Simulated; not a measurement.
# Lattice and modes of Ga(1−x)Al(x)N (zinc blende start), part 2 of 2

Aim: how do volume, mixing energy and zone-centre response change with x in Ga(1−x)Al(x)N (zinc blende start)?

DFT LDA, scalar-relativistic, plane waves, PAW; PAW set soft_1.

So far, highest mode at the zone centre of this cell (no LO-TO term) (cm⁻¹): step 4 (zone-centre modes of the member: x = 0) 689. The relaxed cell has a = 4.342 Å (conventional setting).

### Step 6. Relaxation of a member: x = 1

The relaxation for x = 1 is finished with tight tolerances.

The input, input.yaml:

```yaml
crystal:
  lattice:
    - [4.3421182342, 0.0, 0.0]
    - [0.0, 4.3421182342, 0.0]
    - [0.0, 0.0, 4.3421182342]
  atoms:
    - { symbol: "N", position: [0.25, 0.25, 0.25] }
    - { symbol: "N", position: [0.75, 0.75, 0.25] }
    - { symbol: "N", position: [0.75, 0.25, 0.75] }
    - { symbol: "N", position: [0.25, 0.75, 0.75] }
    - { symbol: Al, position: [0.0, 0.0, 0.0] }
    - { symbol: Al, position: [0.5, 0.5, 0.0] }
    - { symbol: Al, position: [0.5, 0.0, 0.5] }
    - { symbol: Al, position: [0.0, 0.5, 0.5] }
kpoints:
  mp_grid: { grid: [6, 6, 6] }
hamiltonian:
  xc: lda
  pseudopotentials: { kind: paw, paw: { folder: soft_1 }, xc_functional: pbe }
scf:
  occupations: { method: fixed }
output:
  forces: true
  stress: true
  eigenvalues: true
relax:
  adjacent_minimum: "off"
  f_tol: 0.001
  max_steps: 60
  cell: { stress_tol: 0.01 }
```

Started as:

```
$ dft run input.yaml --threads 4 --pin off --max-ram 16384MiB --backend cpu --events-out ev --progress --plain --runs-dir out
```

Numbers of over 12 decimals in the logs are rounded to 6 here.

The log of the run:

```text
[...]
Crystal: 8 atoms, lattice volume = 81.866 Å³
Basis set: ecut = 420 eV, 1575 PW (Γ)
Bands: 24, of which v1, the nominal top of the filled ones, is band 16 counted from 1 (15 counted from 0)
Symmetry: 96 space group operations
[...]
k-points: 20 of 216 (time reversal used)
[...]
- [0.0, 4.3421182342, 0.0]
    - [0.0, 0.0, 4.3421182342]
  atoms:
    - { symbol: N, position: [0.25, 0.25, 0.25] }
    - { symbol: N, position: [0.750000, 0.750000, 0.25] }
    - { symbol: N, position: [0.750000, 0.25, 0.750000] }
    - { symbol: N, position: [0.25, 0.750000, 0.750000] }
    - { symbol: Al, position: [0.0, 0.0, 0.0] }
    - { symbol: Al, position: [0.5, 0.5, 0.0] }
    - { symbol: Al, position: [0.5, 0.0, 0.5] }
    - { symbol: Al, position: [0.0, 0.5, 0.5] }
[key lines of the parts left out:]
SCF converged after 5 iterations
Free energy (F): -3559.245021 eV
Fermi energy:    6.855410 eV
P = ⅓ Tr σ = -0.0031 GPa (-0.031 kbar)
```

The job ended after 2.5 s (4 threads of Arm Neoverse V1, shared host; peak memory 0.33 GiB; 9.2 s of CPU time).

Little changed from the start: no atom moved by 0.005 Å and no cell edge by 0.1 %.

The forces vanish by symmetry.

### Step 7. Zone-centre modes of the member: x = 1

The zone-centre modes follow for x = 1, with the response to a field. This cell is a multiple of the primitive cell of the parent lattice, whose zone-edge modes fold onto its centre.

input.yaml, as its differences from that of step 6:

```diff
@@ -22,9 +22,6 @@
 output:
-  forces: true
-  stress: true
   eigenvalues: true
-relax:
-  adjacent_minimum: "off"
-  f_tol: 0.001
-  max_steps: 60
-  cell: { stress_tol: 0.01 }
+phonons:
+  method: dfpt
+  dielectric: true
+  rigid_motions: translations
```

The log of the run:

```text
[...]
Crystal: 8 atoms, lattice volume = 81.866 Å³
Basis set: ecut = 420 eV, 1575 PW (Γ), exchange–correlation on 60×60×60 points (8 copies of the dense FFT grid, shifted against one another)
Bands: 24, of which v1, the nominal top of the filled ones, is band 16 counted from 1 (15 counted from 0)
Symmetry: 96 space group operations
k-points: 68 of 216 (irreducible under 2 space group operations, time reversal used)
[...]
optical modes at Γ + LO–TO along q̂ = [1.0000, 0.0000, 0.0000]:
      ω (cm⁻¹)  modes    IR ((D/Å)²/amu)
[...]
optical modes at Γ + LO–TO along q̂ = [0.0000, 1.0000, 0.0000]:
      ω (cm⁻¹)  modes    IR ((D/Å)²/amu)
[...]
optical modes at Γ + LO–TO along q̂ = [0.0000, 0.0000, 1.0000]:
      ω (cm⁻¹)  modes    IR ((D/Å)²/amu)
[...]
664.95      2           129.5673
        669.00      6             0.0000
        718.94      3             0.0000
        902.20      1            64.7837
[key lines of the parts left out:]
SCF converged after 9 iterations
Free energy (F): -3559.245021 eV
Fermi energy:    6.855410 eV
```

It took 26 s on 4 threads; peak memory 0.79 GiB; 98 s of CPU time.

Without the LO-TO term. Patterns of degenerate modes are one choice out of their space. The modes at Γ (shares of kinetic energy by element, %):

| mode | frequency (cm⁻¹) | N % | Al % |
| --- | --- | --- | --- |
| 1 | 0.0 | 34 | 66 |
| 2 | 0.0 | 34 | 66 |
| 3 | 0.0 | 34 | 66 |
| 4 | 337.9 | 20 | 80 |
| 5 | 337.9 | 20 | 80 |
| 6 | 337.9 | 20 | 80 |
| 7 | 337.9 | 20 | 80 |
| 8 | 337.9 | 20 | 80 |
| 9 | 337.9 | 20 | 80 |
| 10 | 591.1 | 0 | 100 |
| 11 | 591.1 | 0 | 100 |
| 12 | 591.1 | 0 | 100 |
| 13 | 665.0 | 66 | 34 |
| 14 | 665.0 | 66 | 34 |
| 15 | 665.0 | 66 | 34 |
| 16 | 669.0 | 80 | 20 |
| 17 | 669.0 | 80 | 20 |
| 18 | 669.0 | 80 | 20 |
| 19 | 669.0 | 80 | 20 |
| 20 | 669.0 | 80 | 20 |
| 21 | 669.0 | 80 | 20 |
| 22 | 718.9 | 100 | 0 |
| 23 | 718.9 | 100 | 0 |
| 24 | 718.9 | 100 | 0 |

Displacements in mode 5 (337.9 cm⁻¹), the largest set to 1:
```
N1  -0.21  0.52  0.30
N2   0.27 -0.39 -0.30
N3  -0.27 -0.52 -0.26
N4   0.21  0.39  0.26
Al5  0.13  0.44  0.32
Al6  0.06 -0.36 -0.32
Al7 -0.06 -0.44 -1.00
Al8 -0.13  0.36  1.00
```

Displacements in mode 14 (665.0 cm⁻¹), the largest set to 1:
```
N1   0.07  1.00  0.02
N2   0.07  1.00  0.02
N3   0.07  1.00  0.02
N4   0.07  1.00  0.02
Al5 -0.04 -0.52 -0.01
Al6 -0.04 -0.52 -0.01
Al7 -0.04 -0.52 -0.01
Al8 -0.04 -0.52 -0.01
```

Levels of the cell without the LO-TO term. Lines of the infrared spectrum (strongest = 100):

| position (cm⁻¹) | relative intensity |
| --- | --- |
| 338 | 0.0 |
| 591 | 0.0 |
| 665 | 100 |
| 669 | 0.0 |
| 719 | 0.0 |

Without the field, and with the three translations set apart, the lowest mode of the cell is real, 338 cm⁻¹, and the highest lies at 718.9 cm⁻¹.

### Step 8. First relaxation: x = 0.5

The cell for x = 0.5 and its atoms are relaxed from a typed start.

System of this step: AlGaN2. The structure is tetragonal, space group P-4m2 (No. 115). The conventional cell has a = 3.140 Å, b = 3.140 Å, c = 4.440 Å, α = 90.00°, β = 90.00°, γ = 90.00°. N has 2 Al at 1.92 Å and 2 Ga at 1.92 Å nearest. Al has 4 N at 1.92 Å nearest. Ga has 4 N at 1.92 Å nearest. Farther neighbours and most contacts between anions are not listed.

The input, input.yaml:

```yaml
crystal:
  lattice:
    - [4.44, 0.0, 0.0]
    - [0.0, 4.44, 0.0]
    - [0.0, 0.0, 4.44]
  atoms:
    - { symbol: "N", position: [0.25, 0.25, 0.25] }
    - { symbol: "N", position: [0.75, 0.75, 0.25] }
    - { symbol: "N", position: [0.75, 0.25, 0.75] }
    - { symbol: "N", position: [0.25, 0.75, 0.75] }
    - { symbol: Al, position: [0.0, 0.0, 0.0] }
    - { symbol: Al, position: [0.5, 0.5, 0.0] }
    - { symbol: Ga, position: [0.5, 0.0, 0.5] }
    - { symbol: Ga, position: [0.0, 0.5, 0.5] }
kpoints:
  mp_grid: { grid: [6, 6, 6] }
hamiltonian:
  xc: lda
  pseudopotentials: { kind: paw, paw: { folder: soft_1 }, xc_functional: pbe }
scf:
  occupations: { method: gaussian, width: 0.02 }
output:
  forces: true
  stress: true
  eigenvalues: true
relax:
  adjacent_minimum: "off"
  f_tol: 0.004
  max_steps: 80
  cell: { stress_tol: 0.04 }
```

The log of the run:

```text
[...]
Crystal: 8 atoms, lattice volume = 87.528 Å³
Basis set: ecut = 420 eV, 1743 PW (Γ)
Bands: 34, of which v1, the nominal top of the filled ones, is band 26 counted from 1 (25 counted from 0)
Symmetry: 16 space group operations
[...]
k-points: 40 of 216 (time reversal used)
[...]
- [4.405297, 0, 0]
    - [0, 4.405297, 0]
    - [0, 0, 4.384676]
  atoms:
    - { symbol: N, position: [0.25, 0.25, 0.240063] }
    - { symbol: N, position: [0.75, 0.75, 0.240063] }
    - { symbol: N, position: [0.75, 0.25, 0.759937] }
    - { symbol: N, position: [0.25, 0.75, 0.759937] }
    - { symbol: Al, position: [0, 0, 2.930276141852714e-19] }
    - { symbol: Al, position: [0.5, 0.5, 2.930276141852714e-19] }
    - { symbol: Ga, position: [0.5, 0, 0.5] }
    - { symbol: Ga, position: [0, 0.5, 0.5] }
[key lines of the parts left out:]
SCF converged after 4 iterations
Free energy (F): -9943.791165 eV
Fermi energy:    9.936905 eV
P = ⅓ Tr σ = -0.0120 GPa (-0.120 kbar)
```

Elapsed: 24 s, on 4 threads; peak memory 0.42 GiB.

Step by step:

| step | energy less that of the first step (eV) | largest force component (eV/Å) | pressure (GPa) | volume (Å³) |
| --- | --- | --- | --- | --- |
| 1 | 0.0000 | 1.0476 | -5.15 | 87.53 |
| 2 | -0.1055 | 0.5180 | -2.57 | 86.25 |
| 3 | -0.1395 | 0.0221 | 0.26 | 85.03 |
| 4 | -0.1394 | 0.0024 | 0.01 | 85.13 |
| 5* | -0.1345 | 0.0028 | -0.10 | 85.13 |
| 6 | -0.1346 | 0.0004 | -0.01 | 85.09 |
| 7* | -0.1345 | 0.0004 | -0.01 | 85.09 |

Relaxation steps marked * repeat the geometry before them on a plane-wave basis chosen anew for their cell, so energy and pressure can jump there.

The run keeps the 16 symmetry operations that it works with, so distortions that break them were not tested.

| cell as run | before | after | change |
| --- | --- | --- | --- |
| a (Å) | 4.440 | 4.405 | -0.8 % |
| b (Å) | 4.440 | 4.405 | -0.8 % |
| c (Å) | 4.440 | 4.385 | -1.2 % |
| volume (Å³/atom) | 10.94 | 10.64 | -2.8 % |

The atoms that moved most (Å, as changes of fractional coordinates times the final cell):

| atom | dx | dy | dz | length |
| --- | --- | --- | --- | --- |
| N1 | 0.000 | 0.000 | -0.044 | 0.044 |
| N2 | 0.000 | 0.000 | -0.044 | 0.044 |
| N3 | 0.000 | 0.000 | 0.044 | 0.044 |
| N4 | 0.000 | 0.000 | 0.044 | 0.044 |

Final coordinates:

```
N Al Ga
1.0
     4.40530    0.00000    0.00000
     0.00000    4.40530    0.00000
     0.00000    0.00000    4.38468
N Al Ga
4 2 2
Direct
  0.25000 0.25000 0.24006
  0.75000 0.75000 0.24006
  0.75000 0.25000 0.75994
  0.25000 0.75000 0.75994
  0.00000 0.00000 0.00000
  0.50000 0.50000 0.00000
  0.50000 0.00000 0.50000
  0.00000 0.50000 0.50000
```

The relaxation ends at 10.64 Å³/atom.

The cell shrank by 2.8 % in volume. First to last step the energy falls by 0.135 eV, across changes of basis; the largest move, 0.044 Å, is that of N1 and 3 other atoms alike.

### Step 9. Relaxation of a member: x = 0.5

The relaxation for x = 0.5 is finished with tight tolerances.

input.yaml, the sections that differ from step 8:

```yaml
crystal:
  lattice:
    - [4.4052970921, 0.0, 0.0]
    - [0.0, 4.4052970921, 0.0]
    - [0.0, 0.0, 4.3846764434]
  atoms:
    - { symbol: "N", position: [0.25, 0.25, 0.2400628384] }
    - { symbol: "N", position: [0.75, 0.75, 0.2400628384] }
    - { symbol: "N", position: [0.75, 0.25, 0.7599371616] }
    - { symbol: "N", position: [0.25, 0.75, 0.7599371616] }
    - { symbol: Al, position: [0.0, 0.0, 0.0] }
    - { symbol: Al, position: [0.5, 0.5, 0.0] }
    - { symbol: Ga, position: [0.5, 0.0, 0.5] }
    - { symbol: Ga, position: [0.0, 0.5, 0.5] }
scf:
  occupations: { method: fixed }
relax:
  adjacent_minimum: "off"
  f_tol: 0.001
  max_steps: 60
  cell: { stress_tol: 0.01 }
# kpoints, hamiltonian, output: as in step 8
```

The log of the run:

```text
[...]
Crystal: 8 atoms, lattice volume = 85.092 Å³
Basis set: ecut = 420 eV, 1703 PW (Γ)
Bands: 34, of which v1, the nominal top of the filled ones, is band 26 counted from 1 (25 counted from 0)
Symmetry: 16 space group operations
[...]
k-points: 40 of 216 (time reversal used)
[...]
- [4.405386, 0.0, 0.0]
    - [0, 4.405386, 0]
    - [0.0, 0, 4.384360]
  atoms:
    - { symbol: N, position: [0.25, 0.25, 0.240061] }
    - { symbol: N, position: [0.75, 0.75, 0.240061] }
    - { symbol: N, position: [0.75, 0.25, 0.759939] }
    - { symbol: N, position: [0.25, 0.75, 0.759939] }
    - { symbol: Al, position: [0, 0, 0] }
    - { symbol: Al, position: [0.5, 0.5, 0] }
    - { symbol: Ga, position: [0.5, 0, 0.500000] }
    - { symbol: Ga, position: [0, 0.5, 0.500000] }
[key lines of the parts left out:]
SCF converged after 4 iterations
Free energy (F): -9943.791169 eV
Fermi energy:    8.408450 eV
P = ⅓ Tr σ = -0.0054 GPa (-0.054 kbar)
```

The job ended after 10 s (4 threads; peak memory 0.41 GiB; 39 s of CPU time).

Little changed from the start: no atom moved by 0.005 Å and no cell edge by 0.1 %.

The largest force component left is 0.34 meV/Å.

### Step 10. Modes of this member: x = 0.5

The zone-centre modes follow for x = 0.5, with the response to a field. This cell is a multiple of the primitive cell of the parent lattice, whose zone-edge modes fold onto its centre.

input.yaml, the sections that differ from step 9:

```yaml
crystal:
  lattice:
    - [4.4053855732, 0.0, 0.0]
    - [0.0, 4.4053855732, 0.0]
    - [0.0, 0.0, 4.3843598532]
  atoms:
    - { symbol: "N", position: [0.25, 0.25, 0.240060934] }
    - { symbol: "N", position: [0.75, 0.75, 0.240060934] }
    - { symbol: "N", position: [0.75, 0.25, 0.759939066] }
    - { symbol: "N", position: [0.25, 0.75, 0.759939066] }
    - { symbol: Al, position: [0.0, 0.0, 0.0] }
    - { symbol: Al, position: [0.5, 0.5, 0.0] }
    - { symbol: Ga, position: [0.5, 0.0, 0.5] }
    - { symbol: Ga, position: [0.0, 0.5, 0.5] }
output:
  eigenvalues: true
phonons:
  method: dfpt
  dielectric: true
  rigid_motions: translations
# kpoints, hamiltonian, scf: as in step 9
# relax: removed
```

The log of the run:

```text
[...]
Crystal: 8 atoms, lattice volume = 85.089 Å³
Basis set: ecut = 420 eV, 1703 PW (Γ), exchange–correlation on 60×60×60 points (8 copies of the dense FFT grid, shifted against one another)
Bands: 34, of which v1, the nominal top of the filled ones, is band 26 counted from 1 (25 counted from 0)
Symmetry: 16 space group operations
k-points: 112 of 216 (irreducible under 1 space group operation, time reversal used)
[...]
ω (cm⁻¹)  modes    IR ((D/Å)²/amu)
[...]
optical modes at Γ + LO–TO along q̂ = [0.0000, 1.0000, 0.0000]:
      ω (cm⁻¹)  modes    IR ((D/Å)²/amu)
[...]
optical modes at Γ + LO–TO along q̂ = [0.0000, 0.0000, 1.0000]:
      ω (cm⁻¹)  modes    IR ((D/Å)²/amu)
[...]
693.42      1             0.0000
        704.27      1             0.0000
        715.47      1             0.0000
        829.08      1            59.6811
[key lines of the parts left out:]
SCF converged after 11 iterations
Free energy (F): -9943.791170 eV
Fermi energy:    8.408451 eV
```

Run time: 1.9 min. Hardware: 4 threads; peak memory 1.6 GiB.

Without the LO-TO term. Patterns of degenerate modes are one choice out of their space. The modes at Γ (shares of kinetic energy by element, %):

| mode | frequency (cm⁻¹) | N % | Al % | Ga % |
| --- | --- | --- | --- | --- |
| 1 | 0.0 | 22 | 22 | 56 |
| 2 | 0.0 | 22 | 22 | 56 |
| 3 | 0.0 | 22 | 22 | 56 |
| 4 | 194.9 | 7 | 0 | 93 |
| 5 | 231.2 | 8 | 11 | 81 |
| 6 | 231.2 | 8 | 11 | 81 |
| 7 | 258.4 | 18 | 47 | 35 |
| 8 | 258.4 | 18 | 47 | 35 |
| 9 | 331.9 | 19 | 81 | 0 |
| 10 | 444.0 | 19 | 38 | 43 |
| 11 | 491.6 | 16 | 66 | 18 |
| 12 | 491.6 | 16 | 66 | 18 |
| 13 | 584.1 | 87 | 4 | 9 |
| 14 | 584.1 | 87 | 4 | 9 |
| 15 | 607.0 | 93 | 0 | 7 |
| 16 | 629.9 | 59 | 41 | 1 |
| 17 | 651.5 | 76 | 23 | 1 |
| 18 | 651.5 | 76 | 23 | 1 |
| 19 | 674.7 | 81 | 19 | 0 |
| 20 | 680.5 | 73 | 27 | 0 |
| 21 | 680.5 | 73 | 27 | 0 |
| 22 | 693.4 | 100 | 0 | 0 |
| 23 | 704.3 | 100 | 0 | 0 |
| 24 | 715.5 | 100 | 0 | 0 |

Levels of the cell without the LO-TO term. Infrared lines, with heights relative to the strongest:

| position (cm⁻¹) | relative intensity |
| --- | --- |
| 195 | 0.0 |
| 231 | 0.0 |
| 258 | 1.1 |
| 332 | 0.0 |
| 444 | 5.8 |
| 492 | 0.0 |
| 584 | 100 |
| 607 | 0.0 |
| 630 | 79 |
| 652 | 0.0 |
| 675 | 0.0 |
| 680 | 63 |
| 693 | 0.0 |
| 704 | 0.0 |
| 716 | 0.0 |

Without the field, and with the three translations set apart, the lowest mode of the cell is real, 195 cm⁻¹, and the highest lies at 715.5 cm⁻¹.

The log warns of the k mesh: “the force constants stand on the 6×6×6 k-mesh, whose period is 13.62 times the interband length at k = (0.0000, 0.0000, 0.0000), direct gap 3.058 eV, under 14: take them and everything formed from them as unconverged”. So the frequencies of this run count as unconverged too.

### Step 11. All members side by side

The members are set side by side, also those not shown above.

One ordering for each x; the mixing energy is counted from the straight line between the two end members. Cells along the composition range:

| x | space group | mixing energy (meV/atom) | volume (Å³/atom) | first cell vector (Å) | third cell vector (Å) | gap on mesh (eV) |
| --- | --- | --- | --- | --- | --- | --- |
| 0 | F-43m | 0 | 11.05 | 4.455 | 4.455 | 1.961 |
| 0.25 | P-43m | 1 | 10.84 | 4.427 | 4.427 | 2.561 |
| 0.5 | P-4m2 | 0.86 | 10.64 | 4.405 | 4.384 | 3.058 |
| 0.75 | P-43m | 0.25 | 10.43 | 4.37 | 4.37 | 3.379 |
| 1 | F-43m | 0 | 10.23 | 4.342 | 4.342 | 3.25 |

Levels at the zone centre of the cell, translations apart; modes folded in from the zone edge are among them, so a column need not follow one mode; no LO-TO term but where the field is named. The axis is the Cartesian z axis of the cell. Zone-centre values along the composition range:

| x | lowest level (cm⁻¹) | highest level (cm⁻¹) | IR-weighted mean mode (cm⁻¹) | ε∞ along the axis | ε∞ across the axis, mean | ε0 along the axis | ε0 across the axis, mean | largest Born charge in size, a third of the trace (e) | top mode with the field, highest of q along x, y and z (cm⁻¹) |
| --- | --- | --- | --- | --- | --- | --- | --- | --- | --- |
| 0 | 193.3 | 688.6 | 552.5 | 5.757 | 5.757 | 10.09 | 10.09 | 2.632 | 731.4 |
| 0.25 | 194.2 | 708.9 | 587.8 | 5.378 | 5.378 | 9.544 | 9.544 | 2.604 | 788 |
| 0.5 | 194.9 | 715.5 | 618.3 | 5.061 | 5.079 | 9.139 | 9.074 | 2.576 | 830.4 |
| 0.75 | 248.4 | 717.2 | 644.1 | 4.802 | 4.802 | 8.704 | 8.704 | 2.568 | 867.1 |
| 1 | 337.9 | 718.9 | 665 | 4.539 | 4.539 | 8.357 | 8.357 | 2.544 | 902.2 |

### Step 12. What came out

```json
{
 "members": "5",
 "highest level (no LO-TO term), x = 0": "688.6 cm⁻¹",
 "highest level (no LO-TO term), x = 1": "718.9 cm⁻¹"
}
```

What this shows: The volume departs from the straight line between the end members by at most -0.07 %, at x = 0.5. The mixing energy is largest in size at x = 0.25, +1.0 meV/atom. The gap on the mesh runs between 1.96 and 3.38 eV, at a semilocal level and read in the zone of the supercell. A cell of 8 atoms repeats one ordering, while a real alloy is disordered, so its lines broaden and gaps and mixing energies differ. With the field response the log warns that the k mesh is coarse for the force constants too, so the frequencies are to be taken as unconverged. These are harmonic frequencies at zero temperature: anharmonic shifts, linewidths and thermal expansion are left out. The PAW files were made for PBE; the program adapts parts of them to the functional of the run, but their partial waves stay those of PBE, an approximation that was not tested in this session.

[Logs are printed without paths, hosts, clocks, repeated set-up lines and the standing remarks that a program may print on its own settings, such as how far it seeks lower states.]

[Hosts, paths, dates, database ids (printed as entryN), source tags and the programs' standing remarks are cut or masked in the printed files.]
